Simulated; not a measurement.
# Minibands of ZrS2/MgBr2 superlattices, part 2 of 4

How do the layer thicknesses change the gap of ZrS2/MgBr2? The crystals are ZrS2 1T layers and MgBr2 1T layers, on a common net of side 3.83 Å (+4.4 % and +0.0 % against typed lattice constants near PBE's). Layer spacings come from each crystal relaxed along the normal on that net, and the joins take the mean spacing. The stacks are then relaxed. The first steps treat the bulk crystals alone. r2SCAN has lattice constants of its own, so the true strain differs.

r2SCAN+D3(BJ) DFT, plane waves, PAW files (the session's first sound run).

So far, gap on path (eV): step 3 (the bulk crystal and its band edges, strain 0.0436, crystal …) 1.35.

### Step 4. Relaxing along the normal, strain 0, crystal MgBr2 1T layers

This step: r2SCAN+D3(BJ) DFT, plane waves, PAW files.

System of this step: MgBr2. Symmetry: P-3m1, No. 164, trigonal system. Conventional cell: a = 3.830 Å, b = 3.830 Å, c = 6.260 Å, α = 90.00°, β = 90.00°, γ = 120.00°. Br has 3 Mg at 2.67 Å nearest. Nearest to Mg lie 6 Br at 2.67 Å. Farther neighbours and most contacts between anions are not listed.

The crystal is held to the common net and relaxed along the normal.

input.yaml

```yaml
crystal:
  lattice:
    - [3.83, 0.0, 0.0]
    - [-1.915, 3.3168772965, 0.0]
    - [0.0, 0.0, 6.26]
  atoms:
    - { symbol: Br, position: [0.3333333333, 0.6666666667, 0.0] }
    - { symbol: Mg, position: [0.0, 0.0, 0.2396166134] }
    - { symbol: Br, position: [0.6666666667, 0.3333333333, 0.4792332268] }
kpoints:
  mp_grid: { grid: [8, 8, 4] }
scf:
  occupations: { method: fixed }
  max_iter: 120
hamiltonian:
  xc: r2scan
  dispersion: d3bj
output: {}
relax:
  f_tol: 0.01
  max_steps: 40
  cell: { fix: [a, b, angles] }
```

Started as:

```
$ dft run input.yaml --threads 4 --pin off --max-ram 10240MiB --backend cpu --events-out ev --progress --plain --runs-dir out
```

Numbers of over 12 decimals in the logs are rounded to 6 here.

Output:

```text
[...]
Crystal: 3 atoms, lattice volume = 79.525 Å³
Basis set: ecut = 500 eV, 1985 PW (Γ), exchange–correlation on 120×120×192 points (64 copies of the dense FFT grid, shifted against one another)
Bands: 16, of which v1, the nominal top of the filled ones, is band 12 counted from 1 (11 counted from 0)
Symmetry: 12 space group operations
[...]
k-points: 35 of 256
[...]
SCF iter   1: F=—  HF=-7517.592634 eV  |F-HF|=—  |Δ(HF+E_count)|=         —  Δρ=4.57e-3  dr2=1.82e-2  dr2_τ=7.43e-3  ethr=1.77e-3  ⟨swp⟩=5.7  Hψ=2826  notcnv=0  defer=66
[...]
SCF iter   6: F=-7517.628242 eV  HF=-7517.628242 eV  |F-HF|=5.44e-9  |Δ(HF+E_count)|=   1.83e-7  Δρ=3.18e-6  dr2=6.63e-9  dr2_τ=2.93e-10  ethr=4.17e-10  ⟨swp⟩=5.0  Hψ=2164  notcnv=0
SCF 1 converged in 6 iterations: F = -7517.628242 eV  dr2 = 6.63e-9
[...]
relax step   1: F+E_penalty+E_count = -7517.62824175 eV  Δ(F+E_penalty+E_count) = +0.000e0 eV  max|allowed force component| = 2.701e-2 eV/Å  Δτ_max = 0.0000 Å  P = -0.121 GPa  Ω = 79.525 Å³  fix = [a, b, alpha, beta, gamma]  reactions: a -0.130, b -0.130 GPa  (6 SCF iters, dr2 threshold 1.00e-7 eV, accepted)
Crystal: 3 atoms, lattice volume = 79.638 Å³
[...]
SCF iter   5: F=-7517.628130 eV  HF=-7517.628130 eV  |F-HF|=4.34e-9  |Δ(HF+E_count)|=   1.04e-7  Δρ=1.80e-6  dr2=2.12e-9  dr2_τ=5.05e-10  ethr=1.90e-10  ⟨swp⟩=5.0  Hψ=2044  notcnv=0
SCF 2 converged in 5 iterations: F = -7517.628130 eV  dr2 = 2.12e-9
relax step   2: F+E_penalty+E_count = -7517.62813036 eV  Δ(F+E_penalty+E_count) = +1.114e-4 eV  max|allowed force component| = 3.798e-2 eV/Å  Δτ_max = 0.0110 Å  P = +0.071 GPa  Ω = 79.638 Å³  energy of the carried Pulay correction = -1.785e-5 eV  fix = [a, b, alpha, beta, gamma]  (5 SCF iters, dr2 threshold 4.56e-8 eV, rejected (line search))
Crystal: 3 atoms, lattice volume = 79.598 Å³
[...]
SCF iter   7: F=-7517.628343 eV  HF=-7517.628343 eV  |F-HF|=3.64e-12  |Δ(HF+E_count)|=  1.44e-10  Δρ=5.30e-8  dr2=1.83e-12  dr2_τ=7.05e-14  ethr=1.00e-12  ⟨swp⟩=7.0  Hψ=2732  notcnv=0
SCF 3 converged in 7 iterations: F = -7517.628343 eV  dr2 = 1.83e-12
relax step   3: F+E_penalty+E_count = -7517.62834316 eV  Δ(F+E_penalty+E_count) = -1.014e-4 eV  max|allowed force component| = 1.786e-4 eV/Å  Δτ_max = 0.0050 Å  P = -0.045 GPa  Ω = 79.598 Å³  energy of the carried Pulay correction = -1.152e-5 eV  fix = [a, b, alpha, beta, gamma]  reactions: a -0.072, b -0.072 GPa  (7 SCF iters, accepted)
[...]
SCF iter   1: F=—  HF=-7517.628354 eV  |F-HF|=—  |Δ(HF+E_count)|=         —  Δρ=1.13e-6  dr2=4.03e-10  dr2_τ=3.38e-10  ethr=2.56e-7  ⟨swp⟩=3.2  Hψ=4355  notcnv=0  defer=70
eigensolver tolerance schedule: the retry pair's looser diagonalisation over-reported the residual by 152473.38 of it (diagonalisation noise at an unbounded share of the residual, at the tolerance the schedule requests for it); recorded, not acted on — ethr = c·dr2/N_el stays at c = 1.0e-1
[...]
SCF iter   2: F=—  HF=-7517.628354 eV  |F-HF|=—  |Δ(HF+E_count)|=   1.26e-8  Δρ=6.82e-7  dr2=1.25e-10  dr2_τ=8.83e-11  ethr=1.68e-12  ⟨swp⟩=4.3  Hψ=1656  notcnv=0  defer=70
[...]
SCF iter   4: F=-7517.628354 eV  HF=-7517.628354 eV  |F-HF|=9.09e-12  |Δ(HF+E_count)|=  8.73e-11  Δρ=7.33e-8  dr2=8.53e-13  dr2_τ=7.13e-13  ethr=1.00e-12  ⟨swp⟩=6.3  Hψ=2654  notcnv=0
SCF 4 converged in 4 iterations: F = -7517.628354 eV  dr2 = 8.53e-13
relax step   4: F+E_penalty+E_count = -7517.62835359 eV  Δ(F+E_penalty+E_count) = -1.043e-5 eV  max|allowed force component| = 1.817e-4 eV/Å  Δτ_max = 0.0000 Å  P = -0.045 GPa  Ω = 79.598 Å³  fix = [a, b, alpha, beta, gamma]  reactions: a -0.071, b -0.071 GPa  stress off target by 7.42e-3 GPa on what of the cell is left free  SCF on the basis re-selected at this cell (its energy is not comparable with the rows above)  (4 SCF iters)
basis re-selected at this cell: Δ(F+E_penalty+E_count) = -1.043e-5 eV, ΔP = -0.000 GPa vs the last step (what re-selecting the basis moved, of the pressure what is left beyond the Pulay correction that the steps carried, after the strain that the cell walked since its last selection, with what the two solves' SCF thresholds leave and, on support functions, any second-order correction that the steps lacked; it is no m [...]
SCF converged after 4 iterations
Free energy (F): -7517.628354 eV
[...]
Internal energy: -7517.628354 eV  (E = F + TS)
E sigma→0 (E₀):  -7517.628354 eV
Fermi energy:    2.384598 eV
[...]
--- Forces (eV/Å), atoms counted from 1 ---
  atom   1  Br    -0.00000000    -0.00000000    -0.00018165
  atom   2  Mg    -0.00000000     0.00000000     0.00000000
  atom   3  Br    -0.00000000     0.00000000     0.00018165
  max |Σ_I F_I| component: 1.85e-17 eV/Å
--- Stress (GPa, compression-positive) ---
       -0.071482       0.000000       0.000000
        0.000000      -0.071482       0.000000
       -0.000000       0.000000       0.007424
  P = ⅓ Tr σ = -0.0452 GPa (-0.452 kbar)
--- Relaxed structure (3 steps of the walk, 2 accepted, 1 SCFs on fresh bases) ---
[...]
cell:  # Å, volume = 79.5980 Å³
    - [3.830000, 0, 0.0]
    - [-1.915000, 3.316877, 0.0]
    - [0.0, 0.0, 6.265762]
  atoms:
    - { symbol: Br, position: [0.333333, 0.666667, 0.000802265] }
    - { symbol: Mg, position: [0, 0, 0.239617] }
    - { symbol: Br, position: [0.666667, 0.333333, 0.478431] }
```

Wall time 11 s (4 threads of AMD EPYC 7R43, shared host); peak memory 0.63 GiB.

Step by step:

```csv
step,energy less that of the first step (eV),largest force component (eV/Å),pressure (GPa),volume (Å³)
1,0.0000,0.0270,-0.12,79.52
2,0.0001,0.0380,0.07,79.64
3,-0.0001,0.0002,-0.05,79.60
4*,-0.0001,0.0002,-0.05,79.60
```

Relaxation steps marked * repeat the geometry before them on a plane-wave basis chosen anew for their cell, so energy and pressure can jump there. Relaxation step 2 was tried and not accepted.

The run keeps the 12 symmetry operations that it works with, so distortions that break them were not tested.

```csv
"conventional cell, symmetrised",before,after,change
a (Å),3.830,3.830,+0.0 %
b (Å),3.830,3.830,+0.0 %
c (Å),6.260,6.266,+0.1 %
volume (Å³/atom),26.51,26.53,+0.1 %
```

The relaxed structure:

```xyz
3
Lattice="3.8300 0.0000 0.0000 -1.9150 3.3169 0.0000 0.0000 0.0000 6.2658" Properties=species:S:1:pos:R:3 pbc="T T T"
Br    0.0000    2.2113    0.0050
Mg    0.0000    0.0000    1.5014
Br    1.9150    1.1056    2.9977
```

This step gave:

| Item | Value |
| --- | --- |
| free energy | -7517.6284 eV |
| Fermi energy | 2.385 eV |
| pressure | -0.04518 GPa |

The cell grew by 0.1 % in volume. First to last step the energy falls by 0.000 eV, across changes of basis; the largest move, 0.005 Å, is that of Br3 and 1 other atom alike.

### Step 5. The bulk crystal and its band edges, strain 0, crystal MgBr2 1T layers

This step: r2SCAN DFT, plane waves, PAW files.

The band edges of the next crystal.

input.yaml

```yaml
crystal:
  lattice:
    - [3.83, 0.0, 0.0]
    - [-1.915, 3.3168772965, 0.0]
    - [0.0, 0.0, 6.2657618746]
  atoms:
    - { symbol: Br, position: [0.3333333333, 0.6666666667, 0.0008022648] }
    - { symbol: Mg, position: [0.0, 0.0, 0.2396166134] }
    - { symbol: Br, position: [0.6666666667, 0.3333333333, 0.478430962] }
kpoints:
  mp_grid: { grid: [8, 8, 4] }
  band_path: { path: [VBM, CBM], npoints: 24 }
scf:
  occupations: { method: fixed }
  max_iter: 120
hamiltonian:
  xc: r2scan
output:
  eigenvalues: true
checkpoint:
  write: MgBr2.run
  compress: false
  write_wavefunctions: false
```

Output:

```text
[...]
Crystal: 3 atoms, lattice volume = 79.598 Å³
Basis set: ecut = 500 eV, 1985 PW (Γ), exchange–correlation on 120×120×192 points (64 copies of the dense FFT grid, shifted against one another)
Bands: 16, of which v1, the nominal top of the filled ones, is band 12 counted from 1 (11 counted from 0)
Symmetry: 12 space group operations
[...]
k-points: 35 of 256
[...]
SCF iter   1: F=—  HF=-7517.226359 eV  |F-HF|=—  |Δ(HF+E_count)|=         —  Δρ=4.57e-3  dr2=1.82e-2  dr2_τ=7.48e-3  ethr=1.77e-3  ⟨swp⟩=5.7  Hψ=2823  notcnv=0  defer=66
[...]
SCF iter   6: F=-7517.262290 eV  HF=-7517.262290 eV  |F-HF|=5.60e-9  |Δ(HF+E_count)|=   1.78e-7  Δρ=3.15e-6  dr2=6.49e-9  dr2_τ=2.96e-10  ethr=4.17e-10  ⟨swp⟩=6.4  Hψ=2396  notcnv=0
SCF 1 converged in 6 iterations: F = -7517.262290 eV  dr2 = 6.49e-9
[...]
SCF converged after 6 iterations
Free energy (F): -7517.262290 eV
[...]
Internal energy: -7517.262290 eV  (E = F + TS)
E sigma→0 (E₀):  -7517.262290 eV
Fermi energy:    2.384626 eV
[...]
--- Band table (eV; the first three rows and the last of 35) ---
  k-point 0: bands = [... 8 lower, 1.7609, 2.1958, 2.1958, 2.3846, 7.5818, 9.0317, 11.9794, 11.9794]
  k-point 1: bands = [... 8 lower, 1.7973, 1.7973, 2.1570, 2.1570, 8.1462, 9.0810, 11.8768, 11.8768]
  k-point 2: bands = [... 8 lower, 1.8440, 1.8440, 2.1078, 2.1078, 8.7804, 9.0631, 11.7958, 11.7958]
  k-point 34: bands = [... 8 lower, -0.1003, 0.4380, 1.7610, 1.8318, 9.6109, 10.4756, 10.7571, 12.4232]
```

It took 4.9 s on 4 threads; peak memory 0.54 GiB.

Numbers from this step:

```
free energy         : -7517.2623 eV
gap on the k-mesh   : 5.197 eV
gap on path         : 5.197 eV, by band count; negative where bands overlap
edge places on path : 0, 0 1/A along the path
```

Levels at VBM (eV): -3.46, -0.62, -0.62, -0.19, -0.19, 0.00, 5.20, 6.65.

The searched edges give 5.20 eV, as on the mesh.

### Step 6. Relaxation, stack ZrS2 3 / MgBr2 12, atomic layers of each crystal 3×12

This step: r2SCAN+D3(BJ) DFT, plane waves, PAW files.

System of this step: ZrS2 (3) / MgBr2 (12). The cell holds 15 atoms: 2 S, 1 Zr, 8 Br and 4 Mg. Cell: a = 3.830 Å, b = 3.830 Å, c = 30.781 Å, α = 90.0°, β = 90.0°, γ = 120.0°. Regions: 0: ZrS2, 3 atoms (2 S and 1 Zr); 1: MgBr2, 12 atoms (8 Br and 4 Mg). The structure's axis is c.

The stack is relaxed at a fixed cell, since the spacings at the joins were only estimated. The total length stays as laid.

input.yaml

```yaml
crystal:
  lattice:
    - [3.83, 0.0, 0.0]
    - [-1.915, 3.3168772965, 0.0]
    - [0.0, 0.0, 30.7814203572]
  atoms:
    - { symbol: S, position: [0.3333333333, 0.6666666667, 0.0] }
    - { symbol: Zr, position: [0.0, 0.0, 0.0443322279] }
    - { symbol: S, position: [0.6666666667, 0.3333333333, 0.0886644558] }
    - { symbol: Br, position: [0.3333333333, 0.6666666667, 0.190385057] }
    - { symbol: Mg, position: [0.0, 0.0, 0.2389972985] }
    - { symbol: Br, position: [0.6666666667, 0.3333333333, 0.28760954] }
    - { symbol: Br, position: [0.3333333333, 0.6666666667, 0.3939416766] }
    - { symbol: Mg, position: [0.0, 0.0, 0.4425539181] }
    - { symbol: Br, position: [0.6666666667, 0.3333333333, 0.4911661596] }
    - { symbol: Br, position: [0.3333333333, 0.6666666667, 0.5974982962] }
    - { symbol: Mg, position: [0.0, 0.0, 0.6461105377] }
    - { symbol: Br, position: [0.6666666667, 0.3333333333, 0.6947227792] }
    - { symbol: Br, position: [0.3333333333, 0.6666666667, 0.8010549158] }
    - { symbol: Mg, position: [0.0, 0.0, 0.8496671573] }
    - { symbol: Br, position: [0.6666666667, 0.3333333333, 0.8982793988] }
kpoints:
  mp_grid: { grid: [8, 8, 2] }
scf:
  occupations: { method: fixed }
  max_iter: 120
hamiltonian:
  xc: r2scan
  dispersion: d3bj
output:
  eigenvalues: false
  forces: true
relax:
  f_tol: 0.02
  max_steps: 40
```

Output:

```text
[...]
settings of this run that can trade accuracy for cost: output.eigenvalues: false. Do not mix this run's numbers with those of runs without the same settings; the input reference describes each key
[...]
Crystal: 15 atoms, lattice volume = 391.036 Å³
Basis set: ecut = 500 eV, 9791 PW (Γ), exchange–correlation on 120×120×900 points (64 copies of the dense FFT grid, shifted against one another)
Bands: 75, of which v1, the nominal top of the filled ones, is band 60 counted from 1 (59 counted from 0)
Symmetry: 12 space group operations
[...]
k-points: 20 of 128
[...]
SCF iter   1: F=—  HF=-36082.763055 eV  |F-HF|=—  |Δ(HF+E_count)|=         —  Δρ=5.30e-3  dr2=2.16e-1  dr2_τ=6.22e-2  ethr=1.77e-3  ⟨swp⟩=5.0  Hψ=4734  notcnv=0  defer=254
[...]
SCF iter   6: F=-36082.910691 eV  HF=-36082.910690 eV  |F-HF|=7.24e-7  |Δ(HF+E_count)|=   9.69e-6  Δρ=1.89e-5  dr2=1.69e-6  dr2_τ=1.19e-7  ethr=8.33e-9  ⟨swp⟩=5.0  Hψ=5387  notcnv=0
SCF 1 converged in 6 iterations: F = -36082.910691 eV  dr2 = 1.69e-6
[...]
relax step   1: F+E_penalty+E_count = -36082.91069083 eV  Δ(F+E_penalty+E_count) = +0.000e0 eV  max|allowed force component| = 9.422e-3 eV/Å  Δτ_max = 0.0000 Å  (6 SCF iters, dr2 threshold 1.00e-5 eV, accepted)
[...]
SCF iter   3: F=-36082.910691 eV  HF=-36082.910691 eV  |F-HF|=1.43e-8  |Δ(HF+E_count)|=   4.92e-7  Δρ=2.90e-6  dr2=7.33e-8  dr2_τ=8.29e-9  ethr=8.33e-11  ⟨swp⟩=3.0  Hψ=5840  notcnv=0
SCF 2 converged in 3 iterations: F = -36082.910691 eV  dr2 = 7.33e-8
relax step   2: F+E_penalty+E_count = -36082.91069119 eV  Δ(F+E_penalty+E_count) = -3.533e-7 eV  max|allowed force component| = 9.679e-3 eV/Å  Δτ_max = 0.0000 Å  (3 SCF iters, accepted)
[...]
SCF iter   2: F=-36082.910691 eV  HF=-36082.910691 eV  |F-HF|=1.03e-8  |Δ(HF+E_count)|=   5.85e-9  Δρ=1.57e-6  dr2=1.50e-8  dr2_τ=1.25e-9  ethr=6.07e-11  ⟨swp⟩=4.0  Hψ=4747  notcnv=0
SCF 3 converged in 2 iterations: F = -36082.910691 eV  dr2 = 1.50e-8
SCF converged after 2 iterations
Free energy (F): -36082.910691 eV
[...]
Internal energy: -36082.910691 eV  (E = F + TS)
E sigma→0 (E₀):  -36082.910691 eV
Fermi energy:    3.608648 eV
[...]
--- Forces (eV/Å), atoms counted from 1 ---
  atom   1  S     -0.00000000     0.00000000    -0.00153355
  atom   2  Zr     0.00000000     0.00000000     0.00000000
  atom   3  S      0.00000000    -0.00000000     0.00153355
  atom   4  Br     0.00000000    -0.00000000     0.00970258
  atom   5  Mg    -0.00000000     0.00000000    -0.00470845
  atom   6  Br    -0.00000000     0.00000000    -0.00151940
  atom   7  Br     0.00000000    -0.00000000    -0.00046946
  atom   8  Mg    -0.00000000    -0.00000000    -0.00012794
  atom   9  Br    -0.00000000     0.00000000     0.00013062
  atom  10  Br     0.00000000    -0.00000000    -0.00013062
  atom  11  Mg    -0.00000000     0.00000000     0.00012794
  atom  12  Br    -0.00000000     0.00000000     0.00046946
  atom  13  Br     0.00000000    -0.00000000     0.00151940
  atom  14  Mg     0.00000000    -0.00000000     0.00470845
  atom  15  Br     0.00000000     0.00000000    -0.00970258
  max |Σ_I F_I| component: 2.78e-17 eV/Å
--- Relaxed structure (2 steps of the walk, 2 accepted, 0 SCFs on fresh bases) ---
  F+E_penalty+E_count = -36082.91069119 eV   max|allowed force component| = 9.679e-3 eV/Å
  atoms:
    - { symbol: S, position: [0.333333, 0.666667, 0.0] }
    - { symbol: Zr, position: [0.0, 0.0, 0.044332] }
    - { symbol: S, position: [0.666667, 0.333333, 0.088664] }
    - { symbol: Br, position: [0.333333, 0.666667, 0.190385] }
    - { symbol: Mg, position: [0.0, 0.0, 0.238997] }
    - { symbol: Br, position: [0.666667, 0.333333, 0.287610] }
    - { symbol: Br, position: [0.333333, 0.666667, 0.393942] }
    - { symbol: Mg, position: [0.0, 0.0, 0.442554] }
    - { symbol: Br, position: [0.666667, 0.333333, 0.491166] }
    - { symbol: Br, position: [0.333333, 0.666667, 0.597498] }
    - { symbol: Mg, position: [0.0, 0.0, 0.646111] }
    - { symbol: Br, position: [0.666667, 0.333333, 0.694723] }
    - { symbol: Br, position: [0.333333, 0.666667, 0.801055] }
    - { symbol: Mg, position: [0.0, 0.0, 0.849667] }
    - { symbol: Br, position: [0.666667, 0.333333, 0.898279] }
[...]
```

It took 40 s on 4 threads; peak memory 2.1 GiB.

No atom moved by 0.005 Å in the relaxation.

This step gave:

| Item | Value |
| --- | --- |
| free energy | -36082.9107 eV |
| Fermi energy | 3.609 eV |

The largest force component on a free atom ends at 0.0097 eV/Å.

(Continued in part 3 of 4.)

[Logs are printed without paths, hosts, clocks, repeated set-up lines and the standing remarks that a program may print on its own settings, such as how far it seeks lower states.]

[Hosts, paths, dates, database ids (printed as entryN), source tags and the programs' standing remarks are cut or masked in the printed files.]
